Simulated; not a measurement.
# ZrSe2 (1T monolayer): the gap up the ladder of methods

Wanted: a ladder of band gaps for ZrSe2 (1T monolayer), from density functionals to G0W0.

Calculated with an electronic-structure code; density functionals, hybrids and G0W0, plane waves, PAW.

Most raw output is cut from this account.

In doubt: masses and optical values from hybrid runs of this build are listed as unsure (step 6), which bears on the screening that GW takes from such a start.

### 1. Starting point

The cell holds 3 atoms: 1 Zr and 2 Se. Its edges and angles: a = 3.764 Å, b = 3.764 Å, c = 29.600 Å, α = 90.0°, β = 90.0°, γ = 120.0°. Vacuum lies along c.

The structure was relaxed with PBE-D3(BJ). The runs that relaxed it are not among those shown. The Coulomb interaction is cut off across the vacuum.

The logs state that the PAW files were generated under PBE.

### 2. PBE on the 6×6×1 mesh

Levels along a band path and on the mesh show where this functional puts the band edges.

This step: DFT, PBE, plane waves, PAW; PAW set soft_1.

input.yaml reads:

```yaml
crystal:
  lattice:
    - [3.7636577086, 0.0, 0.0]
    - [-1.8818288543, 3.2594231868, 0.0]
    - [0.0, 0.0, 29.6]
  atoms:
    - { symbol: Zr, position: [0.0, 0.0, 0.5] }
    - { symbol: Se, position: [0.3333333333, 0.6666666667, 0.5536515702] }
    - { symbol: Se, position: [0.6666666667, 0.3333333333, 0.4463484298] }
  periodic: [true, true, false]
kpoints:
  mp_grid: { grid: [6, 6, 1] }
  band_path:
    path:
      - [0, 0, 0]
      - [0.5, 0, 0]
      - [0.3333333333333, 0.3333333333333, 0]
      - [0, 0, 0]
    npoints: 10
hamiltonian:
  xc: pbe
  pseudopotentials: { kind: paw, paw: { folder: soft_1 } }
scf:
  occupations: { method: fermi_dirac, width: 0.02 }
  n_extra_bands: 5
output:
  eigenvalues: true
  write_density: true
  write_potential: true
  elf: true
  volumetric_format: npy
```

Run with:

```sh
dft run input.yaml --threads 8 --pin off --max-ram 17510MiB --backend cpu --events-out ev --progress --plain --runs-dir out
```

Run time: 1.8 s. Hardware: 8 threads of Arm Neoverse V1, shared host; peak memory 0.72 GiB.

This step gave:

```
filled bands                    : 22
gap                             : 0.4000 eV
valence top at                  : Γ
conduction bottom at            : M
least direct gap                : 1.091 eV
cell height                     : 29.60 Å
thickness between outer atoms   : 3.176 Å
ionisation potential (top face) : 5.538 eV
electron affinity (top face)    : 5.138 eV
```

Over mesh and path the gap is 0.400 eV, from k = Γ to k = (0.500, 0.000, 0.000). The least direct gap found is 1.091 eV, at k = Γ. The program's warnings for this run: xc potential rough in thin density.

### 3. PBE+SOC on the 6×6×1 mesh

This run has two-component orbitals with spin-orbit coupling.

This step: DFT, PBE with spin-orbit coupling, plane waves, PAW; PAW set soft_1.

input.yaml, the sections that differ from step 2:

```yaml
kpoints:
  mp_grid: { grid: [6, 6, 1] }
  band_path:
    path: [[0.0, 0.0, 0.0], [0.5, 0.0, 0.0], [0.3333333333, 0.3333333333, 0.0]]
    npoints: 1
hamiltonian:
  xc: pbe
  pseudopotentials: { kind: paw_fr, paw: { folder: soft_1 } }
scf:
  occupations: { method: fermi_dirac, width: 0.02 }
  n_extra_bands: 10
magnetization:
  noncollinear: true
  spin_orbit: true
# crystal, output: as in step 2
```

Wall time 7.9 s (8 threads); peak memory 1.8 GiB; 58 s of CPU time.

Numbers from this step:

| Item | Value |
| --- | --- |
| gap | 0.2447 eV |
| valence top at | Γ |
| conduction bottom at | M |
| least direct gap | 0.9299 eV |
| cell height | 29.60 Å |
| thickness between outer atoms | 3.176 Å |
| ionisation potential (top face) | 5.378 eV |
| electron affinity (top face) | 5.134 eV |

Over mesh and listed points the gap is 0.245 eV, from k = Γ to k = (0.500, 0.000, 0.000). The least direct gap found is 0.930 eV, at k = Γ. PBE+SOC against PBE: 0.245 − 0.400 = −0.155 eV, with the same mesh, set of files (read in its fully relativistic form for the spin-orbit run) and cutoff, and both edges at the same k points. The spin-orbit run sees mesh and listed points alone, so its gap is an upper bound: the coupling can move an edge off these points, and the change over the zone, its sign included where it is small, is not known. The program's warnings for this run: xc potential rough in thin density.

### 4. HSE06 on the 6×6×1 mesh

HSE06 mixes in a quarter of exact exchange at short range.

This step: DFT, HSE06, plane waves, PAW; PAW set soft_1.

input.yaml, the sections that differ from step 3:

```yaml
hamiltonian:
  xc: hse06
  pseudopotentials: { kind: paw, paw: { folder: soft_1 } }
scf:
  occupations: { method: fixed }
  n_extra_bands: 5
output:
  eigenvalues: true
# crystal, kpoints: as in step 3
# magnetization: removed
```

Wall time 40 s (8 threads); peak memory 5.2 GiB.

Numbers from this step:

| Quantity | Value |
| --- | --- |
| gap | 1.063 eV |
| valence top at | Γ |
| conduction bottom at | M |
| least direct gap | 1.855 eV |
| ionisation potential (top face) | 6.088 eV |
| electron affinity (top face) | 5.025 eV |
| exact-exchange fraction | 0.25 |

Over mesh and listed points the gap is 1.063 eV, from k = Γ to k = (0.500, 0.000, 0.000). The least direct gap found is 1.855 eV, at k = Γ. HSE06 against PBE: 1.063 − 0.400 = +0.663 eV, with the same mesh, files and cutoff, and both edges at the same k points.

### 5. G0W0@PBE, 6×6×1 mesh, 535 empty bands, screening to 75 eV, PAW set soft_1 files

G0W0 replaces the xc potential by a self-energy built once from the orbitals of the start. Levels are corrected in the window of bands that the input names, at points of the mesh.

This step: G0W0 on PBE, plane waves, PAW; PAW set soft_1.

Changes to input.yaml since step 4:

```diff
@@ -12,7 +12,4 @@
   mp_grid: { grid: [6, 6, 1] }
-  band_path:
-    path: [[0.0, 0.0, 0.0], [0.5, 0.0, 0.0], [0.3333333333, 0.3333333333, 0.0]]
-    npoints: 1
 hamiltonian:
-  xc: hse06
+  xc: pbe
   pseudopotentials: { kind: paw, paw: { folder: soft_1 } }
@@ -20,4 +17,8 @@
   occupations: { method: fixed }
-  n_extra_bands: 5
-output:
-  eigenvalues: true
+  convergence: { dr2_threshold: 1.0e-10 }
+gw:
+  n_empty_bands: 535
+  ecut_chi: 75.0
+  qp_bands: [v2, c2]
+  qp_kpoints: band_edges
+  screening: { model: contour_deformation }
```

Wall time 2.3 min (8 threads); peak memory 5.5 GiB.

This step gave:

```yaml
bands_summed: 557
plane_waves_in_the_screening_matrix: 551
g0w0_gap_over_the_corrected_points: 1.203 eV
k_of_the_valence_top: 0, 0, 0
k_of_the_conduction_bottom: 0, -0.5, 0
starting_gap_on_the_mesh: 0.4000 eV
z_at_the_valence_top: 0.6909
z_at_the_conduction_bottom: 0.6844
least_direct_g0w0_gap_over_the_corrected_points: 2.008 eV
```

Over 6 of 7 irreducible mesh points the G0W0 gap is 1.203 eV, from k = Γ to k = (0.000, -0.500, 0.000). The PBE gap of this run on the mesh is 0.400 eV. The two states that bound the G0W0 gap lie that far apart at the start, so the correction of the gap is 1.203 − 0.400 = +0.803 eV.

### 6. G0W0@HSE06, 6×6×1 mesh, 248 empty bands, screening to 45 eV, PAW set soft_1 files

This step: G0W0 on HSE06, plane waves, PAW; PAW set soft_1.

Changes to input.yaml since step 5:

```diff
@@ -13,3 +13,3 @@
 hamiltonian:
-  xc: pbe
+  xc: hse06
   pseudopotentials: { kind: paw, paw: { folder: soft_1 } }
@@ -17,6 +17,5 @@
   occupations: { method: fixed }
-  convergence: { dr2_threshold: 1.0e-10 }
 gw:
-  n_empty_bands: 535
-  ecut_chi: 75.0
+  n_empty_bands: 248
+  ecut_chi: 45
   qp_bands: [v2, c2]
```

Wall time 3 min (8 threads); peak memory 8.9 GiB; 22 min of CPU time.

Numbers from this step:

```
bands summed                                    : 270
plane waves in the screening matrix             : 237
G0W0 gap over the corrected points              : 1.527 eV
k of the valence top                            : 0, 0, 0
k of the conduction bottom                      : 0, -0.5, 0
starting gap on the mesh                        : 1.063 eV
Z at the valence top                            : 0.7553
Z at the conduction bottom                      : 0.7476
least direct G0W0 gap over the corrected points : 2.365 eV
```

Over 6 of 7 irreducible mesh points the G0W0 gap is 1.527 eV, from k = Γ to k = (0.000, -0.500, 0.000). The HSE06 gap of this run on the mesh is 1.063 eV. The two states that bound the G0W0 gap lie that far apart at the start, so the correction of the gap is 1.527 − 1.063 = +0.464 eV. G0W0@HSE06 against G0W0@PBE with 557 bands: 1.527 − 1.203 = +0.324 eV. The runs also differ in empty bands (535 and 248) and screening cutoff (eV) (75.0 and 45), so how much of this comes from the start alone is not known.

### 7. The ladder

Each gap is the least one over the points named; times are wall times on shared hosts, not benchmarks. A G0W0 time includes the run's own self-consistent start. Runs with listed points see these and the mesh alone, so an edge that moves elsewhere is missed. Rows marked * are further runs, not shown as steps, whose inputs differ from the G0W0 step on the same start in the columns given; solver thresholds can differ too. Symmetry makes (0.500, 0.000, 0.000) and (0.000, -0.500, 0.000) one point.

| level | mesh | files, cutoff | bands summed, screening | points | gap (eV) | valence top | conduction bottom | least direct gap (eV) | time |
| --- | --- | --- | --- | --- | --- | --- | --- | --- | --- |
| PBE | 6×6×1 | soft_1 PAW, 420 eV | - | mesh and path | 0.400 | Γ | (0.500, 0.000, 0.000) | 1.091 | 1.8 s |
| PBE+SOC | 6×6×1 | soft_1 PAW, 420 eV | - | mesh and listed points | 0.245 | Γ | (0.500, 0.000, 0.000) | 0.930 | 7.9 s |
| HSE06 | 6×6×1 | soft_1 PAW, 420 eV | - | mesh and listed points | 1.063 | Γ | (0.500, 0.000, 0.000) | 1.855 | 40 s |
| G0W0@PBE* | 6×6×1 | soft_1 PAW, 420 eV | 238, 41 eV | 6 of 7 irreducible mesh points | 1.112 | Γ | (0.000, -0.500, 0.000) | 1.933 | 27 s |
| G0W0@PBE | 6×6×1 | soft_1 PAW, 420 eV | 557, 75 eV | 6 of 7 irreducible mesh points | 1.203 | Γ | (0.000, -0.500, 0.000) | 2.008 | 2.3 min |
| G0W0@HSE06 | 6×6×1 | soft_1 PAW, 420 eV | 270, 45 eV | 6 of 7 irreducible mesh points | 1.527 | Γ | (0.000, -0.500, 0.000) | 2.365 | 3 min |

### 8. What came out

* PBE, over mesh and path: 0.400 eV
* PBE+SOC, over mesh and listed points: 0.245 eV
* HSE06, over mesh and listed points: 1.063 eV
* G0W0@PBE (557 bands, 6×6×1), over 6 of 7 irreducible mesh points: 1.203 eV
* G0W0@HSE06, over 6 of 7 irreducible mesh points: 1.527 eV
* known limits: finite bands, screening cutoff and k mesh; no spin-orbit coupling in G0W0

**Reading.** The rows run from 0.245 eV (PBE+SOC) to 1.527 eV (G0W0@HSE06). They differ in bands and screening cutoff of G0W0 and the points over which the gap was sought as well as in level, so only pairs that share these are like for like. PBE+SOC against PBE: 0.245 − 0.400 = −0.155 eV, with the same mesh, set of files (read in its fully relativistic form for the spin-orbit run) and cutoff, and both edges at the same k points. The spin-orbit run sees mesh and listed points alone, so its gap is an upper bound: the coupling can move an edge off these points, and the change over the zone, its sign included where it is small, is not known. HSE06 against PBE: 1.063 − 0.400 = +0.663 eV, with the same mesh, files and cutoff, and both edges at the same k points. G0W0@PBE (557 bands, 6×6×1) moves the gap of its own start on the mesh by 1.203 − 0.400 = +0.803 eV, between the same two levels. Both edges that PBE shows over mesh and path lie at k points where levels were corrected. Levels at other points were not corrected, so a lower G0W0 gap elsewhere in the zone is not ruled out. G0W0@HSE06 moves the gap of its own start on the mesh by 1.527 − 1.063 = +0.464 eV, between the same two levels. Both edges that HSE06 shows over mesh and listed points lie at k points where levels were corrected. Levels at other points were not corrected, so a lower G0W0 gap elsewhere in the zone is not ruled out. What spin-orbit coupling does to the G0W0 levels was not computed, so no sum with the G0W0 gap is formed. For G0W0@PBE: from 238 bands and 41 eV to 557 bands and 75 eV the gap moves by 1.203 − 1.112 = +0.091 eV; bands and screening cutoff rise together, so their parts are not told apart. Two runs can't test a law of convergence, so the limit is not known. The other G0W0 rows are shown at one basis each (270 bands), so their distance from the limit is not known here. The G0W0 runs are scalar-relativistic. No pair of G0W0 runs that differ in the mesh alone is shown (6×6×1 is a supercell whose nearest images lie 23 Å apart), so the error from the mesh is not known here. G0W0 is shown with one set of atomic data (soft_1 PAW), so the error from the files is not known here.

[Paths, hosts, dates, memory and timing lines, banners, echoed tables and standing remarks are left out of the program output.]

[Logs are printed without paths, hosts, clocks, repeated set-up lines and the standing remarks that a program may print on its own settings, such as how far it seeks lower states.]

[Runs of the session that timed out or met a known fault of the program may be left out.]

[Cells called generated may have been cut or substituted from an entry of the Crystallography Open Database or the Materials Project.]

[Hosts, paths, dates, database ids (printed as entryN), source tags and the programs' standing remarks are cut or masked in the printed files.]
